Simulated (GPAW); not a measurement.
```
! title: Work function of Y2CO2 MXene monolayer at several levels
! method: GPAW, PAW setups; slab in vacuum (and 2 further levels or steps)
! program: GPAW 26.7.0
! settings of one run: mode pw, cutoff 500 eV, PBE, k mesh (9, 9), fermi-dirac smearing, smearing width 0.05 eV, nbands 160, dipole on, probe 5.8 Å, vac 8 Å
! cost: 10 runs, 17 min in all on 1 thread of Arm Neoverse V2, shared host (the runs of this entry)
! notes: The layer’s cell and atoms come from the relaxation; spin-orbit coupling and temperature are left out.
! work function, upper and lower face: 5.806 and 5.817 eV
! dipole along the normal: 6.4e-4 e Å
CELL_PARAMETERS angstrom
3.48920 0.00000 0.00000
-1.74460 3.02174 0.00000
0.00000 0.00000 21.12920
ATOMIC_POSITIONS crystal
O 0.33333 0.66667 0.37862
Y 0.66667 0.33333 0.41461
C 0.00000 0.00000 0.50000
Y 0.33333 0.66667 0.58539
O 0.66667 0.33333 0.62138
```

[Logs are printed without paths, hosts, clocks, repeated set-up lines and the standing remarks that a program may print on its own settings, such as how far it seeks lower states.]

[Hosts, paths, dates, database ids (printed as entryN), source tags and the programs' standing remarks are cut or masked in the printed files.]
